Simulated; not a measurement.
# H on K(100): change of the work function, part 2 of 5

Wanted: Δφ(θ) for H/K(100), starting from the hollow site.

Plane-wave DFT, LDA, built-in PAW (the session's first sound run).

So far, work function, upper face (eV): step 2 (the clean slab) 2.37.

### 3. The covered slab, k-mesh 2×2×1, coverage 0.111 ML

System of this step: K45H (H/K(100)). The cell holds 46 atoms: 45 K and 1 H. Cell: a = 15.690 Å, b = 15.690 Å, c = 28.219 Å, α = 90.0°, β = 90.0°, γ = 90.0°. Vacuum lies along c.

The clean slab as it ended is repeated in the plane and the adsorbate is set on one face; the cell's size fixes the coverage, and the k-mesh shrinks with it to keep the sampling density about even. Adsorbate and upper layers relax, since the dipole depends on the height.

Contents of input.yaml:

```yaml
crystal:
  lattice:
    - [15.69, 0.0, 0.0]
    - [0.0, 15.69, 0.0]
    - [0.0, 0.0, 28.2185753508]
  atoms:
    - { symbol: K, position: [0.0, 0.0, 0.318938851] }
    - { symbol: K, position: [0.1666666667, 0.1666666667, 0.4116083061] }
    - { symbol: K, position: [0.0, 0.0, 0.4945565594] }
    - { symbol: K, position: [0.1666666667, 0.1666666667, 0.5787788438] }
    - { symbol: K, position: [0.0, 0.0, 0.6633423239] }
    - { symbol: K, position: [0.0, 0.3333333333, 0.318938851] }
    - { symbol: K, position: [0.1666666667, 0.5, 0.4116083061] }
    - { symbol: K, position: [0.0, 0.3333333333, 0.4945565594] }
    - { symbol: K, position: [0.1666666667, 0.5, 0.5787788438] }
    - { symbol: K, position: [0.0, 0.3333333333, 0.6633423239] }
    - { symbol: K, position: [0.0, 0.6666666667, 0.318938851] }
    - { symbol: K, position: [0.1666666667, 0.8333333333, 0.4116083061] }
    - { symbol: K, position: [0.0, 0.6666666667, 0.4945565594] }
    - { symbol: K, position: [0.1666666667, 0.8333333333, 0.5787788438] }
    - { symbol: K, position: [0.0, 0.6666666667, 0.6633423239] }
    - { symbol: K, position: [0.3333333333, 0.0, 0.318938851] }
    - { symbol: K, position: [0.5, 0.1666666667, 0.4116083061] }
    - { symbol: K, position: [0.3333333333, 0.0, 0.4945565594] }
    - { symbol: K, position: [0.5, 0.1666666667, 0.5787788438] }
    - { symbol: K, position: [0.3333333333, 0.0, 0.6633423239] }
    - { symbol: K, position: [0.3333333333, 0.3333333333, 0.318938851] }
    - { symbol: K, position: [0.5, 0.5, 0.4116083061] }
    - { symbol: K, position: [0.3333333333, 0.3333333333, 0.4945565594] }
    - { symbol: K, position: [0.5, 0.5, 0.5787788438] }
    - { symbol: K, position: [0.3333333333, 0.3333333333, 0.6633423239] }
    - { symbol: K, position: [0.3333333333, 0.6666666667, 0.318938851] }
    - { symbol: K, position: [0.5, 0.8333333333, 0.4116083061] }
    - { symbol: K, position: [0.3333333333, 0.6666666667, 0.4945565594] }
    - { symbol: K, position: [0.5, 0.8333333333, 0.5787788438] }
    - { symbol: K, position: [0.3333333333, 0.6666666667, 0.6633423239] }
    - { symbol: K, position: [0.6666666667, 0.0, 0.318938851] }
    - { symbol: K, position: [0.8333333333, 0.1666666667, 0.4116083061] }
    - { symbol: K, position: [0.6666666667, 0.0, 0.4945565594] }
    - { symbol: K, position: [0.8333333333, 0.1666666667, 0.5787788438] }
    - { symbol: K, position: [0.6666666667, 0.0, 0.6633423239] }
    - { symbol: K, position: [0.6666666667, 0.3333333333, 0.318938851] }
    - { symbol: K, position: [0.8333333333, 0.5, 0.4116083061] }
    - { symbol: K, position: [0.6666666667, 0.3333333333, 0.4945565594] }
    - { symbol: K, position: [0.8333333333, 0.5, 0.5787788438] }
    - { symbol: K, position: [0.6666666667, 0.3333333333, 0.6633423239] }
    - { symbol: K, position: [0.6666666667, 0.6666666667, 0.318938851] }
    - { symbol: K, position: [0.8333333333, 0.8333333333, 0.4116083061] }
    - { symbol: K, position: [0.6666666667, 0.6666666667, 0.4945565594] }
    - { symbol: K, position: [0.8333333333, 0.8333333333, 0.5787788438] }
    - { symbol: K, position: [0.6666666667, 0.6666666667, 0.6633423239] }
    - { symbol: H, position: [0.1666666667, 0.1666666667, 0.681061149] }
kpoints:
  mp_grid: { grid: [2, 2, 1] }
hamiltonian:
  xc: lda
scf:
  occupations: { method: fermi_dirac, width: 0.1 }
  convergence: { dr2_threshold: 1.0e-08 }
efield:
  axis: 3
  dipole_correction: true
  ramp_position: 0.97
  ramp_width: 0.06
relax:
  f_tol: 0.02
  max_steps: 60
  constraints:
    - { sites: [0, 1, 5, 6, 10, 11, 15, 16, 20, 21, 25, 26, 30, 31, 35, 36, 40, 41] }
output:
  bader: true
  write_potential: true
  write_density: true
  volumetric_format: npy
```

Run with:

```
> dft run input.yaml --threads 4 --pin off --max-ram 12288MiB --backend cpu --events-out ev --progress --plain --runs-dir out
```

Numbers of over 12 decimals in the logs are rounded to 6 here.

Log:

```text
[...]
Crystal: 46 atoms, lattice volume = 6946.739 Å³
Basis set: ecut = 420 eV, 135655 PW (Γ)
Bands: 249, of which v1, the nominal top of the filled ones, is band 203 counted from 1 (202 counted from 0)
Symmetry: 8 space group operations
[...]
k-points: 3 of 4
[...]
SCF iter   1: F=—  HF=-67342.450455 eV  |F-HF|=—  |Δ(HF+E_count)|=         —  Δρ=2.50e-3  dr2=1.00e0  ethr=1.77e-3  p=-0.208 e·Å  D=-5.42e-3 V/Å  ΔV_dip=0.15 eV  dr2_dipole=5.69e-2  V_vac-E_F(+/−)=2.64/2.48 eV  ⟨swp⟩=18.7  Hψ=4602  notcnv=0
[...]
SCF iter   9: F=-67342.327732 eV  HF=-67342.327732 eV  |F-HF|=1.24e-9  |Δ(HF+E_count)|=   1.16e-8  Δρ=2.26e-7  dr2=8.96e-9  ethr=2.46e-12  p=-0.048 e·Å  D=-1.26e-3 V/Å  ΔV_dip=0.04 eV  dr2_dipole=1.93e-11  V_vac-E_F(+/−)=2.40/2.36 eV  ⟨swp⟩=8.3  Hψ=5360  notcnv=0
SCF 1 converged in 9 iterations: F = -67342.327732 eV  dr2 = 8.96e-9
[...]
relax step   1: F+E_penalty+E_count = -67342.32773250 eV  Δ(F+E_penalty+E_count) = +0.000e0 eV  max|allowed force component| = 3.686e-1 eV/Å  Δτ_max = 0.0000 Å  (9 SCF iters, accepted)
[...]
SCF iter   8: F=-67342.407336 eV  HF=-67342.407336 eV  |F-HF|=3.78e-10  |Δ(HF+E_count)|=   1.78e-9  Δρ=1.14e-7  dr2=1.60e-9  ethr=2.46e-12  p=-0.021 e·Å  D=-5.56e-4 V/Å  ΔV_dip=0.02 eV  dr2_dipole=9.08e-12  V_vac-E_F(+/−)=2.38/2.36 eV  ⟨swp⟩=11.0  Hψ=4555  notcnv=0
SCF 2 converged in 8 iterations: F = -67342.407336 eV  dr2 = 1.60e-9
relax step   2: F+E_penalty+E_count = -67342.40733620 eV  Δ(F+E_penalty+E_count) = -7.960e-2 eV  max|allowed force component| = 2.916e-1 eV/Å  Δτ_max = 0.1322 Å  (8 SCF iters, accepted)
SCF iter   1: F=—  HF=-67342.571186 eV  |F-HF|=—  |Δ(HF+E_count)|=         —  Δρ=6.92e-4  dr2=6.29e-2  ethr=2.30e-4  p=-0.021 e·Å  D=-5.56e-4 V/Å  ΔV_dip=0.02 eV  dr2_dipole=2.88e-3  V_vac-E_F(+/−)=2.38/2.36 eV  ⟨swp⟩=4.7  Hψ=2057  notcnv=0
[...]
SCF iter   8: F=-67342.556784 eV  HF=-67342.556784 eV  |F-HF|=5.33e-9  |Δ(HF+E_count)|=   2.22e-8  Δρ=3.14e-7  dr2=9.77e-9  ethr=2.46e-12  p=0.021 e·Å  D=5.42e-4 V/Å  ΔV_dip=-0.02 eV  dr2_dipole=7.64e-11  V_vac-E_F(+/−)=2.35/2.36 eV  ⟨swp⟩=10.7  Hψ=4644  notcnv=0
SCF 3 converged in 8 iterations: F = -67342.556784 eV  dr2 = 9.77e-9
relax step   3: F+E_penalty+E_count = -67342.55678416 eV  Δ(F+E_penalty+E_count) = -1.494e-1 eV  max|allowed force component| = 1.044e-1 eV/Å  Δτ_max = 0.1947 Å  (8 SCF iters, accepted)
[...]
relax step   4: F+E_penalty+E_count = -67342.67085985 eV  Δ(F+E_penalty+E_count) = -1.141e-1 eV  max|allowed force component| = 8.466e-2 eV/Å  Δτ_max = 0.1952 Å  (8 SCF iters, accepted)
[...]
relax step   5: F+E_penalty+E_count = -67342.75895200 eV  Δ(F+E_penalty+E_count) = -8.809e-2 eV  max|allowed force component| = 4.916e-2 eV/Å  Δτ_max = 0.1936 Å  (8 SCF iters, accepted)
[...]
relax step   6: F+E_penalty+E_count = -67342.79462511 eV  Δ(F+E_penalty+E_count) = -3.567e-2 eV  max|allowed force component| = 5.135e-2 eV/Å  Δτ_max = 0.1913 Å  (8 SCF iters, accepted)
[...]
relax step   7: F+E_penalty+E_count = -67342.79277495 eV  Δ(F+E_penalty+E_count) = +1.850e-3 eV  max|allowed force component| = 8.498e-2 eV/Å  Δτ_max = 0.1829 Å  (9 SCF iters, rejected (line search))
[...]
relax step   8: F+E_penalty+E_count = -67342.80122332 eV  Δ(F+E_penalty+E_count) = -6.598e-3 eV  max|allowed force component| = 1.882e-2 eV/Å  Δτ_max = 0.0590 Å  (8 SCF iters, accepted)
SCF iter   1: F=—  HF=-67342.801096 eV  |F-HF|=—  |Δ(HF+E_count)|=         —  Δρ=2.22e-4  dr2=6.85e-3  ethr=2.11e-5  p=0.061 e·Å  D=1.58e-3 V/Å  ΔV_dip=-0.04 eV  dr2_dipole=1.83e-3  V_vac-E_F(+/−)=2.32/2.37 eV  ⟨swp⟩=3.3  Hψ=1853  notcnv=0
[...]
SCF iter   8: F=-67342.802405 eV  HF=-67342.802405 eV  |F-HF|=5.89e-9  |Δ(HF+E_count)|=   2.07e-9  Δρ=1.30e-7  dr2=5.37e-9  ethr=2.46e-12  p=0.058 e·Å  D=1.51e-3 V/Å  ΔV_dip=-0.04 eV  dr2_dipole=2.35e-9  V_vac-E_F(+/−)=2.32/2.36 eV  ⟨swp⟩=8.3  Hψ=4405  notcnv=0
SCF 9 converged in 8 iterations: F = -67342.802405 eV  dr2 = 5.37e-9
relax step   9: F+E_penalty+E_count = -67342.80240468 eV  Δ(F+E_penalty+E_count) = -1.181e-3 eV  max|allowed force component| = 2.795e-3 eV/Å  Δτ_max = 0.0451 Å  (8 SCF iters, accepted)
NSCF: frozen V_eff on 3 k-points
[...]
SCF converged after 8 iterations
Free energy (F): -67342.802405 eV
[...]
Internal energy: -67341.540893 eV  (E = F + TS)
E sigma→0 (E₀):  -67342.171649 eV
Entropy (-TS):   -1.261511 eV (-27.424 meV/atom)
Fermi energy:    -0.429316 eV
Dipole field:    D = 0.001504 V/Å  (p = 0.057734 e·Å, saw-weighted, corrected)
Work function:   Φ+ = 2.3224 eV   Φ− = 2.3648 eV
[...]
--- Forces (eV/Å), atoms counted from 1 ---
  atom   1  K      0.00152484     0.00152484     0.05170347
  atom   2  K     -0.00000000     0.00000000    -0.10524920
  atom   3  K      0.00024018     0.00024018     0.00027219
  atom   4  K      0.00000000     0.00000000     0.00279486
  atom   5  K     -0.00050890    -0.00050890    -0.00020801
  atom   6  K      0.00152484    -0.00152484     0.05170347
  atom   7  K     -0.00000000     0.01616498    -0.04945600
  atom   8  K      0.00024018    -0.00024018     0.00027219
  atom   9  K     -0.00000000    -0.00077109    -0.00004869
  atom  10  K     -0.00050890     0.00050890    -0.00020801
  atom  11  K      0.00000904     0.00000000     0.05236854
  atom  12  K     -0.00000000    -0.01616498    -0.04945600
  atom  13  K     -0.00080670     0.00000000    -0.00035550
  atom  14  K     -0.00000000     0.00077109    -0.00004869
  atom  15  K      0.00061412    -0.00000000    -0.00010707
  atom  16  K     -0.00152484     0.00152484     0.05170347
  atom  17  K      0.01616498     0.00000000    -0.04945600
  atom  18  K     -0.00024018     0.00024018     0.00027219
  atom  19  K     -0.00077109    -0.00000000    -0.00004869
  atom  20  K      0.00050890    -0.00050890    -0.00020801
  atom  21  K     -0.00152484    -0.00152484     0.05170347
  atom  22  K      0.01405499     0.01405499    -0.04295734
  atom  23  K     -0.00024018    -0.00024018     0.00027219
  atom  24  K      0.00044964     0.00044964    -0.00025190
  atom  25  K      0.00050890     0.00050890    -0.00020801
  atom  26  K     -0.00000904     0.00000000     0.05236854
  atom  27  K      0.01405499    -0.01405499    -0.04295734
  atom  28  K      0.00080670    -0.00000000    -0.00035550
  atom  29  K      0.00044964    -0.00044964    -0.00025190
  atom  30  K     -0.00061412    -0.00000000    -0.00010707
  atom  31  K     -0.00000000     0.00000904     0.05236854
  atom  32  K     -0.01616498     0.00000000    -0.04945600
  atom  33  K     -0.00000000    -0.00080670    -0.00035550
  atom  34  K      0.00077109    -0.00000000    -0.00004869
  atom  35  K      0.00000000     0.00061412    -0.00010707
  atom  36  K     -0.00000000    -0.00000904     0.05236854
  atom  37  K     -0.01405499     0.01405499    -0.04295734
  atom  38  K     -0.00000000     0.00080670    -0.00035550
  atom  39  K     -0.00044964     0.00044964    -0.00025190
  atom  40  K      0.00000000    -0.00061412    -0.00010707
  atom  41  K     -0.00000000     0.00000000     0.05955850
  atom  42  K     -0.01405499    -0.01405499    -0.04295734
  atom  43  K      0.00000000     0.00000000    -0.00081781
  atom  44  K     -0.00044964    -0.00044964    -0.00025190
  atom  45  K      0.00000000     0.00000000     0.00083419
  atom  46  H      0.00000000     0.00000000    -0.00086917
  max |Σ_I F_I| component: 9.01e-5 eV/Å
--- Band table (eV) ---
  k-point 0: bands = [... 199 lower, -0.6434, -0.5709, -0.5398, -0.5398, -0.4145, -0.2449, -0.0866, -0.0724, ... 42 higher]
  k-point 1: bands = [... 199 lower, -0.5028, -0.4910, -0.4657, -0.4593, -0.4019, -0.3937, -0.3676, -0.2892, ... 42 higher]
  k-point 2: bands = [... 199 lower, -0.8229, -0.6805, -0.4674, -0.4674, -0.4287, -0.4065, -0.3756, -0.3663, ... 42 higher]
--- Relaxed structure (9 steps of the walk, 8 accepted, 0 SCFs on fresh bases) ---
  F+E_penalty+E_count = -67342.80240468 eV   max|allowed force component| = 2.795e-3 eV/Å
  atoms:
    - { symbol: K, position: [1.666665959832375e-11, 1.666665959832375e-11, 0.318938851] }
    - { symbol: K, position: [0.166667, 0.166667, 0.4116083061] }
    - { symbol: K, position: [-0.00281208, -0.00281208, 0.492647] }
    - { symbol: K, position: [0.166667, 0.166667, 0.564318] }
    - { symbol: K, position: [0.035082, 0.035082, 0.660472] }
    - { symbol: K, position: [1.666665959832375e-11, 0.333333, 0.318938851] }
    - { symbol: K, position: [0.166667, 0.500000, 0.4116083061] }
    - { symbol: K, position: [-0.00281208, 0.336145, 0.492647] }
    - { symbol: K, position: [0.166667, 0.499703, 0.578284] }
    - { symbol: K, position: [0.035082, 0.298251, 0.660472] }
    - { symbol: K, position: [1.666665959832375e-11, 0.666667, 0.318938851] }
    - { symbol: K, position: [0.166667, 0.833333, 0.4116083061] }
    - { symbol: K, position: [-0.00357803, 0.666667, 0.496024] }
    - { symbol: K, position: [0.166667, 0.833630, 0.578284] }
    - { symbol: K, position: [0.00683379, 0.666667, 0.665220] }
    - { symbol: K, position: [0.333333, 1.666665959832375e-11, 0.318938851] }
    - { symbol: K, position: [0.500000, 0.166667, 0.4116083061] }
    - { symbol: K, position: [0.336145, -0.00281208, 0.492647] }
    - { symbol: K, position: [0.499703, 0.166667, 0.578284] }
    - { symbol: K, position: [0.298251, 0.035082, 0.660472] }
    - { symbol: K, position: [0.333333, 0.333333, 0.318938851] }
    - { symbol: K, position: [0.500000, 0.500000, 0.4116083061] }
    - { symbol: K, position: [0.336145, 0.336145, 0.492647] }
    - { symbol: K, position: [0.491071, 0.491071, 0.585477] }
    - { symbol: K, position: [0.298251, 0.298251, 0.660472] }
    - { symbol: K, position: [0.333333, 0.666667, 0.318938851] }
    - { symbol: K, position: [0.500000, 0.833333, 0.4116083061] }
    - { symbol: K, position: [0.336911, 0.666667, 0.496024] }
    - { symbol: K, position: [0.491071, 0.842262, 0.585477] }
    - { symbol: K, position: [0.326500, 0.666667, 0.665220] }
    - { symbol: K, position: [0.666667, 1.666665959832375e-11, 0.318938851] }
    - { symbol: K, position: [0.833333, 0.166667, 0.4116083061] }
    - { symbol: K, position: [0.666667, -0.00357803, 0.496024] }
    - { symbol: K, position: [0.833630, 0.166667, 0.578284] }
    - { symbol: K, position: [0.666667, 0.00683379, 0.665220] }
    - { symbol: K, position: [0.666667, 0.333333, 0.318938851] }
    - { symbol: K, position: [0.833333, 0.500000, 0.4116083061] }
    - { symbol: K, position: [0.666667, 0.336911, 0.496024] }
    - { symbol: K, position: [0.842262, 0.491071, 0.585477] }
    - { symbol: K, position: [0.666667, 0.326500, 0.665220] }
    - { symbol: K, position: [0.666667, 0.666667, 0.318938851] }
    - { symbol: K, position: [0.833333, 0.833333, 0.4116083061] }
    - { symbol: K, position: [0.666667, 0.666667, 0.500453] }
    - { symbol: K, position: [0.842262, 0.842262, 0.585477] }
    - { symbol: K, position: [0.666667, 0.666667, 0.661130] }
    - { symbol: H, position: [0.166667, 0.166667, 0.658643] }
--- Bader charges: 46 sites ---
  site symbol  charge [e]  shift [e]
     0      K     -0.0573     0.0000
     1      K      0.0632     0.0000
     2      K      0.0235     0.0000
     3      K      0.1995     0.0000
     4      K      0.1516     0.0000
     5      K     -0.0573     0.0000
     6      K      0.0380     0.0000
     7      K      0.0235     0.0000
     8      K      0.0010     0.0000
     9      K      0.1516     0.0000
    10      K     -0.0654     0.0000
    11      K      0.0381     0.0000
    12      K      0.0273     0.0000
    13      K      0.0010     0.0000
    14      K     -0.0805     0.0000
    15      K     -0.0572     0.0000
    16      K      0.0381     0.0000
    17      K      0.0235     0.0000
    18      K      0.0010     0.0000
    19      K      0.1516     0.0000
    20      K     -0.0573     0.0000
    21      K      0.0214     0.0000
    22      K      0.0235     0.0000
    23      K      0.0831     0.0000
    24      K      0.1516     0.0000
    25      K     -0.0654     0.0000
    26      K      0.0214     0.0000
    27      K      0.0273     0.0000
    28      K      0.0831     0.0000
    29      K     -0.0804     0.0000
    30      K     -0.0654     0.0000
    31      K      0.0380     0.0000
    32      K      0.0273     0.0000
    33      K      0.0010     0.0000
    34      K     -0.0805     0.0000
    35      K     -0.0654     0.0000
    36      K      0.0214     0.0000
    37      K      0.0273     0.0000
    38      K      0.0831     0.0000
    39      K     -0.0804     0.0000
    40      K     -0.0237     0.0000
    41      K      0.0214     0.0000
    42      K      0.0876     0.0000
    43      K      0.0831     0.0000
    44      K     -0.0762     0.0000
    45      H     -0.8210     0.0000
  estimated error of the sums over rays = 6.4e-4 e
```

It took 19 min on 4 threads of Arm Neoverse V1, shared host; peak memory 9 GiB.

Relaxation path:

| step | energy less that of the first step (eV) | largest force component (eV/Å) |
| --- | --- | --- |
| 1 | 0.0000 | 0.3686 |
| 2 | -0.0796 | 0.2916 |
| 3 | -0.2291 | 0.1044 |
| 4 | -0.3431 | 0.0847 |
| 5 | -0.4312 | 0.0492 |
| 6 | -0.4669 | 0.0514 |
| 7 | -0.4650 | 0.0850 |
| 8 | -0.4735 | 0.0188 |
| 9 | -0.4747 | 0.0028 |

Relaxation step 7 was tried and not accepted.

Forces are held to the 8 operations that the run works with; a distortion that breaks them can't arise in this run.

The atoms that moved most (Å):

| atom | dx | dy | dz | length |
| --- | --- | --- | --- | --- |
| K5 | 0.550 | 0.550 | -0.081 | 0.783 |
| K10 | 0.550 | -0.550 | -0.081 | 0.783 |
| K20 | -0.550 | 0.550 | -0.081 | 0.783 |
| K25 | -0.550 | -0.550 | -0.081 | 0.783 |
| H46 | 0.000 | 0.000 | -0.633 | 0.633 |
| K4 | 0.000 | 0.000 | -0.408 | 0.408 |
| K24 | -0.140 | -0.140 | 0.189 | 0.274 |
| K29 | -0.140 | 0.140 | 0.189 | 0.274 |

This step gave:

```
energy at zero smearing        : -67342.1716 eV
work function, upper face      : 2.322 eV
work function, lower face      : 2.365 eV
dipole along the normal        : 0.05773 e·Å
step between the vacuum levels : -0.04244 eV
```

Running mean over 2.615 Å of the planar mean; the ramp of the sawtooth is left out. Electron's electrostatic potential energy less the Fermi level against z:

| z (Å) | electron's electrostatic potential energy less the Fermi level (eV) |
| --- | --- |
| 4 | 2.36 |
| 5 | 2.34 |
| 6 | 2.23 |
| 7 | 1.78 |
| 8 | 0.170 |
| 9 | -0.552 |
| 10 | -0.536 |
| 11 | -0.508 |
| 12 | -0.693 |
| 13 | -0.969 |
| 14 | -0.664 |
| 15 | -0.883 |
| 16 | -0.655 |
| 17 | -0.838 |
| 18 | -0.982 |
| 19 | -0.543 |
| 20 | 0.700 |
| 21 | 1.99 |
| 22 | 2.25 |
| 23 | 2.31 |
| 24 | 2.32 |
| 25 | 2.32 |

The relaxation took 9 steps and lowered the energy by 0.47 eV; the largest force on the free atoms ends at 0.0028 eV/Å.

The covered face has 2.32 eV, -0.05 eV against the clean one; the bare back face has moved by +0.00 eV, a measure of how thin the slab is. The added atoms end 0.2 Å under the highest substrate atom on average, so this is no overlayer any more.

[end of part 2 of 5]

[Logs are printed without paths, hosts, clocks, repeated set-up lines and the standing remarks that a program may print on its own settings, such as how far it seeks lower states.]

[Hosts, paths, dates, database ids (printed as entryN), source tags and the programs' standing remarks are cut or masked in the printed files.]

[Maps of the electrostatic potential energy from the program leave out the sawtooth potential of an applied field or a dipole correction, so their vacuum need not be flat; planar profiles and work functions include it.]
